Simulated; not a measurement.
# VO2 (1T sheet): Hubbard U and Hund's J by constrained RPA, part 2 of 3

How strongly is the local Coulomb interaction screened in VO2 (1T sheet)?

Non-magnetic LDA, then constrained RPA, plane waves, PAW.

So far. Step 3 (Constrained RPA: V t2g, bands v1 to c2, 6×6×1 mesh …): On the V t2g shell, screening brings the on-site interaction from 16.2 eV down to U = 4.23 eV.

## (4) Constrained RPA: V d, bands v1 to c4, 6×6×1 mesh, medium accuracy

Level of this step: constrained RPA on LDA, plane waves, PAW.

The input, input.yaml:

```yaml
crystal:
  lattice:
    - [0.0, 1.96919668, 1.96919668]
    - [1.96919668, -1.96919668, 0.0]
    - [16.48760825, 16.48760825, -16.48760825]
  atoms:
    - { symbol: V, position: [0.0, 0.0, 0.3217853089] }
    - { symbol: O, position: [0.3333333333, 0.6666666667, 0.3574402282] }
    - { symbol: O, position: [0.6666666667, 0.3333333333, 0.2861303897] }
  periodic: [true, true, false]
kpoints:
  mp_grid: { grid: [12, 12, 1] }
hamiltonian:
  xc: lda
scf:
  occupations: { method: gaussian, width: 0.08 }
  n_extra_bands: 19
  max_iter: 150
  lower_state_search: "off"
output:
  crpa:
    kmesh: [6, 6, 1]
    target_bands: [v1, c4]
    projections: [{ species: V, l: d, shell: 3 }]
  local_orbitals:
    kmesh: [12, 12, 1]
    orbitals: [{ species: V, l: d, shell: 3 }]
    window: { bands: [v1, c4] }
    seedname: lo
```

The run is started by

```sh
$ dft run input.yaml --threads 4 --pin off --max-ram 14745MiB --backend cpu --events-out ev --progress --plain --runs-dir out
```

Numbers of over 12 decimals in the logs are rounded to 6 here.

The log of the run:

```text
[...]
Crystal: 3 atoms, lattice volume = 191.804 Å³
Basis set: ecut = 420 eV, 3779 PW (Γ)
Bands: 32, of which v1, the nominal top of the filled ones, is band 13 counted from 1 (12 counted from 0)
Symmetry: 12 space group operations
[...]
k-points: 19 of 144
[...]
SCF iter   1: F=—  HF=-3972.561456 eV  |F-HF|=—  |Δ(HF+E_count)|=         —  Δρ=1.12e-2  dr2=2.31e-1  ethr=1.77e-3  ⟨swp⟩=10.4  Hψ=4423  notcnv=0  defer=145
[...]
SCF iter   7: F=-3972.523238 eV  HF=-3972.523237 eV  |F-HF|=1.27e-7  |Δ(HF+E_count)|=   4.50e-6  Δρ=6.14e-6  dr2=4.13e-8  ethr=4.00e-10  ⟨swp⟩=23.6  Hψ=6339  notcnv=0
SCF 1 converged in 7 iterations: F = -3972.523238 eV  dr2 = 4.13e-8
[...]
cRPA screening: q 1/36
cRPA screening: q 2/36
cRPA screening: q 8/36 (q-point 3)
cRPA screening: q 14/36 (q-point 4)
cRPA screening: q 17/36 (q-point 8)
cRPA screening: q 23/36 (q-point 9)
cRPA screening: q 35/36 (q-point 15)
SCF converged after 7 iterations
Free energy (F): -3972.523238 eV
[...]
Internal energy: -3972.511232 eV  (E = F + TS)
E sigma→0 (E₀):  -3972.517235 eV
Entropy (-TS):   -0.012006 eV (-4.002 meV/atom)
Fermi energy:    -6.676572 eV
[...]
--- Band table (eV; the first three rows and the last of 19) ---
  k-point 0: bands = [... 9 lower, -9.9819, -9.1458, -9.1458, -7.0896, -7.0896, -5.3271, -2.7108, -2.7108, ... 15 higher]
  k-point 1: bands = [... 9 lower, -9.8014, -9.6065, -9.3832, -6.9527, -6.8510, -5.3313, -2.9231, -2.7413, ... 15 higher]
  k-point 2: bands = [... 9 lower, -10.6901, -9.8326, -9.3912, -6.7949, -6.4060, -5.3420, -3.3135, -2.7974, ... 15 higher]
  k-point 18: bands = [... 9 lower, -11.0100, -11.0100, -10.5743, -6.4947, -5.6511, -5.6511, -2.9141, -2.9141, ... 15 higher]
  the weakly bound empty levels are not read free of the cell's end (no_gap_told)
[...]
χ-basis size per q: N_G = 682..721
[...]
Site 0, 3D, 5 of 5 d orbitals (Wannier functions 1, 2, 3, 4, 5; wannier90's mr 1, 2, 3, 4, 5):
      screened: U = 4.4013 eV, U' = 3.5758 eV, J = 0.3918 eV
      screened d-shell averages: U_bar = F0 = 3.7409 eV, J_bar = 0.5568 eV
      screened, to within: U = 8.5e-3 eV, U' = 8.4e-3 eV, J = 5.9e-4 eV
      screened d-shell averages, to within: U_bar = 7.4e-3 eV, J_bar = 8.7e-4 eV
      bare: V = 16.4544 eV, V' = 15.2918 eV, J = 0.5278 eV
      bare d-shell averages: V_bar = F0 = 15.5243 eV, J_bar = 0.7603 eV
[...]
```

It took 75 s on 4 threads of Arm Neoverse V1, shared host; peak memory 1.4 GiB.

Numbers from this step:

```
U                                                 : 4.401 eV
U prime (inter-orbital)                           : 3.576 eV
J                                                 : 0.3918 eV
bare V                                            : 16.45 eV
bare J                                            : 0.5278 eV
stated bound on U                                 : 0.008446 eV
U over bare V                                     : 0.2675
electrons in the window                           : 1.000
head of the constrained inverse dielectric matrix : 0.6794
least eigenvalue of the projection's overlap      : 0.5517
target functions                                  : 5
bands in the sums                                 : 34
r.m.s. miss of the model bands                    : 4.25e-4 eV
width of the target bands                         : 4.519 eV
weight of the projected orbitals in the window    : 0.7331
```

On the V d shell, screening brings the on-site interaction from 16.5 eV down to U = 4.40 eV.

Kanamori averages over each shell's functions. Crpa shells, by row:

```tsv
site	element	shell	orbitals	U (eV)	U' (eV)	J (eV)	bare V (eV)	bare V' (eV)	bare J (eV)	bound on U (eV)
1	V	3D	5	4.401	3.576	0.3918	16.45	15.29	0.5278	0.008446
```

Density-density elements U_iijj, eV. U matrix, by row:

```tsv
orbital	V1 dz2	V1 dxz	V1 dyz	V1 dx2-y2	V1 dxy
V1 dz2	4.357	3.717	3.717	3.416	3.416
V1 dxz	3.717	4.431	3.548	3.516	3.548
V1 dyz	3.717	3.548	4.431	3.516	3.548
V1 dx2-y2	3.416	3.516	3.516	4.357	3.817
V1 dxy	3.416	3.548	3.548	3.817	4.431
```

Exchange elements U_ijji, eV. J matrix, by row:

```tsv
orbital	V1 dz2	V1 dxz	V1 dyz	V1 dx2-y2	V1 dxy
V1 dz2	-	0.317	0.317	0.47	0.447
V1 dxz	0.317	-	0.428	0.404	0.428
V1 dyz	0.317	0.428	-	0.404	0.428
V1 dx2-y2	0.47	0.404	0.404	-	0.274
V1 dxy	0.447	0.428	0.428	0.274	-
```

Projected local orbitals of the target window. The electronic bands at the labelled points (eV, zero at the Fermi level; # counts the bands kept):

```tsv
point	#1	#2	#3	#4	#5
Γ	-0.41	-0.41	1.35	3.97	3.97
halfway	-0.08	0.62	1.31	3.22	3.87
M	-0.34	0.77	1.22	4.00	4.11
halfway	0.04	0.86	1.09	3.81	3.96
K	0.18	1.03	1.03	3.76	3.76
halfway	0.30	0.53	1.27	3.47	3.55
Γ	-0.41	-0.41	1.35	3.97	3.97
```

The same for Kohn-Sham, solved directly:

```tsv
point	#1	#2	#3	#4	#5
Γ	-0.41	-0.41	1.35	3.97	3.97
M	-0.34	0.77	1.22	4.00	4.11
K	0.18	1.03	1.03	3.76	3.76
Γ	-0.41	-0.41	1.35	3.97	3.97
```

The first set of electronic bands as a text plot (rows in eV, shown from -0.4 to 3.5 only):

```
    3.5 |     **      **                       *******   **
    3.3 |       ******                                ***
    3.1 |
    3.0 |
    2.8 |
    2.6 |
    2.5 |
    2.3 |
    2.1 |
    2.0 |
    1.8 |
    1.6 |
    1.5 |
    1.3 |***************                            *************
    1.2 |               ************              **
    1.0 |                           **************
    0.8 |             ***************          ***
    0.7 |         ****                            **
    0.5 |       **                                  **
    0.3 |                                    ************
    0.2 |     **                    *********         *****
    0.0 |                         **                       **
   -0.2 |   **************     ***                         **
   -0.3 |***              *****                              ****
         Γ                   M           K                      Γ
```

Onsite levels, by row:

```tsv
orbital	level less Fermi level (eV)
V1 dz2	3.637
V1 dxz	0.6895
V1 dyz	0.6895
V1 dx2-y2	3.637
V1 dxy	0.6895
```

Largest distinct elements between sites. Hoppings, by row:

```tsv
from	to	cell	distance (Å)	t (eV)
V1 dz2	V1 dxy	0 -1 0	2.785	0.3167
V1 dx2-y2	V1 dxz	-1 -1 0	2.785	0.2743
V1 dxz	V1 dxz	-1 -1 0	2.785	-0.2245
V1 dxz	V1 dz2	1 1 0	2.785	0.1584
V1 dyz	V1 dxy	-1 -1 0	2.785	-0.1391
V1 dx2-y2	V1 dx2-y2	0 -2 0	5.57	0.1044
V1 dxy	V1 dxy	-1 0 0	2.785	0.0719
V1 dz2	V1 dz2	-2 0 0	5.57	0.0665
V1 dz2	V1 dz2	0 -1 0	2.785	-0.0612
V1 dz2	V1 dxy	2 1 0	4.824	0.051
V1 dx2-y2	V1 dx2-y2	-1 0 0	2.785	-0.0501
V1 dz2	V1 dz2	0 -2 0	5.57	-0.0474
```

## (5) Constrained RPA: V t2g + anion p, bands v7 to c2, 6×6×1 mesh, medium accuracy

input.yaml, the sections that differ from step 4:

```yaml
output:
  crpa:
    kmesh: [6, 6, 1]
    target_bands: [v7, c2]
    projections:
      - { species: V, l: d, shell: 3, orbitals: [dxz, dyz, dxy] }
      - { species: O, l: p, shell: 2 }
  local_orbitals:
    kmesh: [12, 12, 1]
    orbitals:
      - { species: V, l: d, shell: 3, orbitals: [dxz, dyz, dxy] }
      - { species: O, l: p, shell: 2 }
    window: { bands: [v7, c2] }
    seedname: lo
# crystal, kpoints, hamiltonian, scf: as in step 4
```

The log of the run:

```text
[...]
Crystal: 3 atoms, lattice volume = 191.804 Å³
Basis set: ecut = 420 eV, 3779 PW (Γ)
Bands: 32, of which v1, the nominal top of the filled ones, is band 13 counted from 1 (12 counted from 0)
Symmetry: 12 space group operations
[...]
k-points: 19 of 144
[...]
SCF iter   1: F=—  HF=-3972.561456 eV  |F-HF|=—  |Δ(HF+E_count)|=         —  Δρ=1.12e-2  dr2=2.31e-1  ethr=1.77e-3  ⟨swp⟩=10.4  Hψ=4423  notcnv=0  defer=145
[...]
SCF iter   7: F=-3972.523238 eV  HF=-3972.523237 eV  |F-HF|=1.27e-7  |Δ(HF+E_count)|=   4.50e-6  Δρ=6.14e-6  dr2=4.13e-8  ethr=4.00e-10  ⟨swp⟩=23.6  Hψ=6339  notcnv=0
SCF 1 converged in 7 iterations: F = -3972.523238 eV  dr2 = 4.13e-8
[...]
cRPA screening: q 1/36
cRPA screening: q 2/36
cRPA screening: q 6/36 (q-point 3)
cRPA screening: q 10/36 (q-point 4)
cRPA screening: q 12/36 (q-point 8)
cRPA screening: q 14/36 (q-point 9)
cRPA screening: q 18/36 (q-point 10)
cRPA screening: q 22/36 (q-point 11)
cRPA screening: q 26/36 (q-point 12)
cRPA screening: q 28/36 (q-point 15)
cRPA screening: q 30/36 (q-point 16)
cRPA screening: q 34/36 (q-point 17)
cRPA screening: q 36/36 (q-point 22)
SCF converged after 7 iterations
Free energy (F): -3972.523238 eV
[...]
Internal energy: -3972.511232 eV  (E = F + TS)
E sigma→0 (E₀):  -3972.517235 eV
Entropy (-TS):   -0.012006 eV (-4.002 meV/atom)
Fermi energy:    -6.676572 eV
[...]
--- Band table (eV; the first three rows and the last of 19) ---
  k-point 0: bands = [... 9 lower, -9.9819, -9.1458, -9.1458, -7.0896, -7.0896, -5.3271, -2.7108, -2.7108, ... 15 higher]
  k-point 1: bands = [... 9 lower, -9.8014, -9.6065, -9.3832, -6.9527, -6.8510, -5.3313, -2.9231, -2.7413, ... 15 higher]
  k-point 2: bands = [... 9 lower, -10.6901, -9.8326, -9.3912, -6.7949, -6.4060, -5.3420, -3.3135, -2.7974, ... 15 higher]
  k-point 18: bands = [... 9 lower, -11.0100, -11.0100, -10.5743, -6.4947, -5.6511, -5.6511, -2.9141, -2.9141, ... 15 higher]
  the weakly bound empty levels are not read free of the cell's end (no_gap_told)
[...]
χ-basis size per q: N_G = 682..721
[...]
Each shell's averages of U are screened by what lies outside the whole window alone: parameters of one model of all the shells.
    Site 0, 3D, 3 of 5 d orbitals (Wannier functions 1, 2, 3; wannier90's mr 2, 3, 5):
      screened: U = 7.5343 eV, U' = 6.3396 eV, J = 0.5971 eV
      screened, to within: U = 2.0e-2 eV, U' = 2.0e-2 eV, J = 9.6e-4 eV
      bare: V = 19.6707 eV, V' = 18.1770 eV, J = 0.7491 eV
    Site 1, 2P, 3 of 3 p orbitals (Wannier functions 4, 5, 6; wannier90's mr 1, 2, 3):
      screened: U = 7.6724 eV, U' = 6.2375 eV, J = 0.6722 eV
      screened, to within: U = 2.6e-2 eV, U' = 2.6e-2 eV, J = 1.2e-3 eV
      bare: V = 18.5726 eV, V' = 16.6321 eV, J = 0.8988 eV
    Site 2, 2P, 3 of 3 p orbitals (Wannier functions 7, 8, 9; wannier90's mr 1, 2, 3):
      screened: U = 7.6724 eV, U' = 6.2375 eV, J = 0.6722 eV
      screened, to within: U = 2.6e-2 eV, U' = 2.6e-2 eV, J = 1.2e-3 eV
      bare: V = 18.5726 eV, V' = 16.6321 eV, J = 0.8988 eV
[...]
```

Elapsed: 2.7 min, on 4 threads; peak memory 1.4 GiB.

Numbers from this step:

- U: 7.534 eV
- U prime (inter-orbital): 6.340 eV
- J: 0.5971 eV
- bare V: 19.67 eV
- bare J: 0.7491 eV
- stated bound on U: 0.01981 eV
- U over bare V: 0.3830
- electrons in the window: 13.00
- head of the constrained inverse dielectric matrix: 0.7904
- least eigenvalue of the projection's overlap: 0.5468
- target functions: 9
- bands in the sums: 30
- r.m.s. miss of the model bands: 5.77e-5 eV
- width of the target bands: 9.018 eV
- weight of the projected orbitals in the window: 0.9694

On the V t2g shell, screening brings the on-site interaction from 19.7 eV down to U = 7.53 eV.

Kanamori averages over each shell's functions. Crpa shells, by row:

```tsv
site	element	shell	orbitals	U (eV)	U' (eV)	J (eV)	bare V (eV)	bare V' (eV)	bare J (eV)	bound on U (eV)
1	V	3D	3	7.534	6.34	0.5971	19.67	18.18	0.7491	0.01981
2	O	2P	3	7.672	6.238	0.6722	18.57	16.63	0.8988	0.02591
3	O	2P	3	7.672	6.238	0.6722	18.57	16.63	0.8988	0.02591
```

Density-density elements U_iijj, eV. U matrix, by row:

```tsv
orbital	V1 dxz	V1 dyz	V1 dxy	O2 pz	O2 px	O2 py	O3 pz	O3 px	O3 py
V1 dxz	7.534	6.34	6.34	3.499	4.109	3.452	4.109	3.499	3.452
V1 dyz	6.34	7.534	6.34	3.291	3.817	3.291	4.109	3.452	3.499
V1 dxy	6.34	6.34	7.534	3.452	4.109	3.499	3.817	3.291	3.291
O2 pz	3.499	3.291	3.452	7.672	6.238	6.238	3.052	3.139	2.908
O2 px	4.109	3.817	4.109	6.238	7.672	6.238	3.139	3.052	2.908
O2 py	3.452	3.291	3.499	6.238	6.238	7.672	2.908	2.908	2.769
O3 pz	4.109	4.109	3.817	3.052	3.139	2.908	7.672	6.238	6.238
O3 px	3.499	3.452	3.291	3.139	3.052	2.908	6.238	7.672	6.238
O3 py	3.452	3.499	3.291	2.908	2.908	2.769	6.238	6.238	7.672
```

Exchange elements U_ijji, eV. J matrix, by row:

```tsv
orbital	V1 dxz	V1 dyz	V1 dxy	O2 pz	O2 px	O2 py	O3 pz	O3 px	O3 py
V1 dxz	-	0.597	0.597	0.042	0.111	0.009	0.111	0.042	0.009
V1 dyz	0.597	-	0.597	0.006	0.085	0.006	0.111	0.009	0.042
V1 dxy	0.597	0.597	-	0.009	0.111	0.042	0.085	0.006	0.006
O2 pz	0.042	0.006	0.009	-	0.672	0.672	0.006	0.019	0.002
O2 px	0.111	0.085	0.111	0.672	-	0.672	0.019	0.006	0.002
O2 py	0.009	0.006	0.042	0.672	0.672	-	0.002	0.002	0.001
O3 pz	0.111	0.111	0.085	0.006	0.019	0.002	-	0.672	0.672
O3 px	0.042	0.009	0.006	0.019	0.006	0.002	0.672	-	0.672
O3 py	0.009	0.042	0.006	0.002	0.002	0.001	0.672	0.672	-
```

Projected local orbitals of the target window. The electronic bands at the labelled points (eV, zero at the Fermi level; # counts the bands kept):

```tsv
point	#4	#5	#6	#7	#8	#9
Γ	-3.31	-2.47	-2.47	-0.41	-0.41	1.35
halfway	-5.06	-3.51	-2.61	-0.08	0.62	1.31
M	-4.86	-3.53	-3.38	-0.34	0.77	1.22
halfway	-4.79	-4.32	-3.50	0.04	0.86	1.09
K	-4.33	-4.33	-3.90	0.18	1.03	1.03
halfway	-4.76	-4.24	-2.62	0.30	0.53	1.27
Γ	-3.31	-2.47	-2.47	-0.41	-0.41	1.35
```

The same for Kohn-Sham, solved directly:

```tsv
point	#4	#5	#6	#7	#8	#9
Γ	-3.31	-2.47	-2.47	-0.41	-0.41	1.35
M	-4.86	-3.53	-3.38	-0.34	0.77	1.22
K	-4.33	-4.33	-3.90	0.18	1.03	1.03
Γ	-3.31	-2.47	-2.47	-0.41	-0.41	1.35
```

The first set of electronic bands as a text plot (rows in eV):

```
    1.2 |************************************  ******************
    0.8 |         ********************       *******
    0.4 |       **                           ************
    0.0 |   **********            ***********            ****
   -0.3 |*****        ************                           ****
   -0.7 |
   -1.1 |
   -1.5 |
   -1.8 |
   -2.2 |
   -2.6 |***  ********                              *******  ****
   -3.0 |   ****      **                       *****       **
   -3.3 |*****  ****    ************         **          ********
   -3.7 |     **    ********  ****  *********         ***
   -4.1 |                         *                 **   **
   -4.5 |       **                 *****************  ***
   -4.9 |             ***************        *********
   -5.2 |         ****        ****   ***   *********
   -5.6 |         *************         ***         **
   -6.0 |   ********  ****     ****                 *********
   -6.4 |*******                   ******    **   **     ********
   -6.7 |*************               ****************************
   -7.1 |             **           **
   -7.5 |               ***********
         Γ                   M           K                      Γ
```

[end of part 2 of 3]

[Paths, hosts, dates, memory and timing lines, banners, echoed tables and standing remarks are left out of the program output.]

[Logs are printed without paths, hosts, clocks, repeated set-up lines and the standing remarks that a program may print on its own settings, such as how far it seeks lower states.]

[Runs of the session that timed out or met a known fault of the program may be left out.]

[Hosts, paths, dates, database ids (printed as entryN), source tags and the programs' standing remarks are cut or masked in the printed files.]
